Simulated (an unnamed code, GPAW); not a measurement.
# Geometry or basis: what sets the conductance of a Ti chain with an Ag atom bridging one bond, part 4 of 4

Aim: the conductance of a Ti chain with an Ag atom bridging one bond after relaxation, and whether geometry, basis or functional moves it most.

GPAW 26.7.0 and the unnamed code; unnamed-code plane waves; relaxation of the junction with the lead ends held; PAW set soft_1 (the session's first sound run).

So far, transmission at the Fermi level (one spin): step 3 (plane-wave reference (PBE)) 0.577; step 5 (GPAW, szp: basis = "szp(dzp)", PBE, GPAW) 0.547; step 6 (minimal basis, PBE, GPAW) 0.566; step 7 (RPBE in the dzp basis: xc = "RPBE") 0.551; step 8 (the structure as built: geometry = "as built", PBE, GPAW) 2.92.

## (11) Other settings

One more run, with changed settings.

This step: GPAW LCAO, PAW setups; Landauer transmission from Green's functions with principal layers (ASE), zero bias (GPAW 26.7.0).

Contents of run.py:

```python
import json
import numpy as np
from ase import Atoms
from ase.transport.calculators import TransportCalculator
from gpaw import GPAW, FermiDirac
from gpaw.lcao.tools import get_lcao_hamiltonian
from scipy.linalg import eigh

# The junction with lead layers at both ends, along the third cell vector
device = Atoms(
    ['Ti', 'Ti', 'Ti', 'Ti', 'Ti', 'Ti', 'Ti', 'Ti', 'Ag', 'Ti', 'Ti', 'Ti', 'Ti', 'Ti', 'Ti', 'Ti', 'Ti'],
    positions=[
        [4.50000, 4.50000, 1.15000],
        [4.50000, 4.50000, 3.45000],
        [4.50000, 4.50000, 5.75000],
        [4.50000, 4.50000, 8.05000],
        [4.50000, 4.50000, 10.35000],
        [4.50000, 4.50000, 12.65000],
        [5.40738, 5.41191, 14.44720],
        [4.41602, 4.40243, 15.84020],
        [5.84936, 5.83590, 17.60453],
        [4.14851, 4.14731, 18.96169],
        [4.52501, 4.51164, 20.79405],
        [4.50000, 4.50000, 24.35000],
        [4.50000, 4.50000, 26.65000],
        [4.50000, 4.50000, 28.95000],
        [4.50000, 4.50000, 31.25000],
        [4.50000, 4.50000, 33.55000],
        [4.50000, 4.50000, 35.85000]],
    cell=[[9.0, 0.0, 0.0], [0.0, 9.0, 0.0], [0.0, 0.0, 37.0]],
    pbc=True)

# One principal layer of the lead: the first 5 atoms of the device
lead = Atoms(
    ['Ti', 'Ti', 'Ti', 'Ti', 'Ti'],
    positions=[
        [4.50000, 4.50000, 1.15000],
        [4.50000, 4.50000, 3.45000],
        [4.50000, 4.50000, 5.75000],
        [4.50000, 4.50000, 8.05000],
        [4.50000, 4.50000, 10.35000]],
    cell=[[9.0, 0.0, 0.0], [0.0, 9.0, 0.0], [0.0, 0.0, 11.5]],
    pbc=True)

settings = dict(mode='lcao', basis='dzp', xc='PBE', h=0.4,
                occupations=FermiDirac(0.1), maxiter=100,
                mixer=dict(beta=0.1, nmaxold=8, weight=100.0),
                convergence=dict(density=0.0001))
energies = np.arange(-2, 2 + 1e-9, 0.025)
eta = 0.0001
n1, n2 = 1, 1
# k and -k transmit alike, so half of the mesh across the current serves
mesh = [(i, j) for i in range(n1) for j in range(n2) if (i, j) <= (-i % n1, -j % n2)]
weights = np.array([1 if (i, j) == (-i % n1, -j % n2) else 2 for i, j in mesh]) / (n1 * n2)

# [... helper functions left out ...]
fermi_lead = ground_state(lead, (1, 1, 10), 'lead.txt')
fermi_device = ground_state(device, (1, 1, 2), 'device.txt')
# [... loop over the mesh left out, but for ...]
        # Shift the lead onto the potential of the device's first layer
        shift = ((H[:, 0, 0] - H0[:, 0, 0]) / S0[0, 0]).real.mean()
# [...]
kT = 8.617333e-5 * 300
bias = [0.1, 0.2, 0.5, 1.0, 1.5, 2.0]
# [... integrals and printing left out ...]
```

Started as:

```console
> OMP_NUM_THREADS=1 OPENBLAS_NUM_THREADS=1 python run.py
```

Output:

```text
basis functions: device 491, principal layer 145
Fermi level: lead -2.0106 eV, device -1.9562 eV; lead shifted by -0.0116 eV
largest coupling past the next layer 1.92e-07 eV, largest misfit of the first layer 0.253 eV
  E-E_F (eV)   T (one spin)  [channel counts left out]
    -2.000    4.9503e-02
    -1.975    5.2417e-02
    -1.950    5.5513e-02
    -1.925    5.8765e-02
    -1.900    6.2136e-02
    -1.875    6.5562e-02
    -1.850    6.8952e-02
    -1.825    7.2173e-02
    -1.800    7.5043e-02
    -1.775    7.7314e-02
    -1.750    7.8652e-02
    -1.725    7.8620e-02
    -1.700    7.6649e-02
    -1.675    7.2021e-02
    -1.650    6.3875e-02
    -1.625    5.1328e-02
[...]
1.825    9.5909e-01
     1.850    9.7867e-01
     1.875    9.0903e-01
     1.900    8.2389e-01
     1.925    6.6124e-01
     1.950    3.6964e-01
     1.975    6.7391e-01
     2.000    9.0854e-01
conductance at 300 K: 0.66263 G0 a cell; thermopower -8.929 uV/K
current from the zero-bias T(E) at 0.1 V: 5.1251 uA
current from the zero-bias T(E) at 0.2 V: 10.205 uA
current from the zero-bias T(E) at 0.5 V: 25.114 uA
current from the zero-bias T(E) at 1.0 V: 52.532 uA
current from the zero-bias T(E) at 1.5 V: 81.527 uA
current from the zero-bias T(E) at 2.0 V: 113.22 uA
```

The run finished. A setting was moved off its sound value on purpose, so it serves as a test and not as the result.

The fault put into the input: a grid far too coarse (h = 0.4).

The two runs compared:

```tsv
quantity	this run	sound run	difference
conductance (G₀)	0.66263	0.59701	0.0656
largest coupling past the next principal layer (eV)	1.916e-7	1.944e-7	-2.8e-9
largest misfit of the first principal layer (eV)	0.25346	0.048929	0.205
shift that aligns the lead (eV)	-0.011571	-0.0051915	-0.00638
transmission at the Fermi level (one spin)	0.66657	0.56976	0.0968
```

The two runs differ clearly in the largest misfit of the first principal layer: 0.253 eV against 0.0489 eV.

## (12) Results

```
conductance                                        : 0.597 G₀
transmission at the Fermi level, mean of the spins : 0.570
```

In words: In the dzp basis the junction conducts 0.597 G₀ at 300 K, with T = 0.570 a spin at the Fermi level; the sz basis reaches that conductance within 10 %. Relaxation moved atoms by up to 1.8 Å and took the conductance from 3.06 to 0.597 G₀, as a ratio a larger change than the step from dzp to the minimal basis. Plane waves (PBE) give T = 0.577 there. At the Fermi level two eigenchannels carry the current (0.55 and 0.016). Measured against the first run (pw-pbe), the nearest curve is that of dzp (r.m.s. 0.18) and the farthest that of asbuilt (2.2). Wall time: 413 s (pw-pbe), on a shared host; the plane-wave run used 4 threads. Moves of this size go well beyond a change of bond lengths: the free chain atoms or the scatterer took up a new arrangement, and the name in the title describes the start. The leads kept an estimated spacing and the cell its length, so the junction may be under some tension or compression. The run had no spin polarisation, so a magnetic state, which chains and small molecules with open shells often have, wasn't tested. An evenly spaced straight chain is an idealisation: free chains tend to dimerise, zigzag or, where a band edge lies near the Fermi level, turn magnetic. The currents use the zero-bias T(E) throughout, which holds only while the bias is small against the distance to the nearest feature. Within about eight thermal energies of the Fermi level ln T(E) bends sharply from one computed energy to the next, or the lead's channel count changes, so the thermal averages, above all the thermopower, rest on an interpolation that may be rough.

[Logs are printed without paths, hosts, clocks, repeated set-up lines and the standing remarks that a program may print on its own settings, such as how far it seeks lower states.]

[Hosts, paths, dates, database ids (printed as entryN), source tags and the programs' standing remarks are cut or masked in the printed files.]
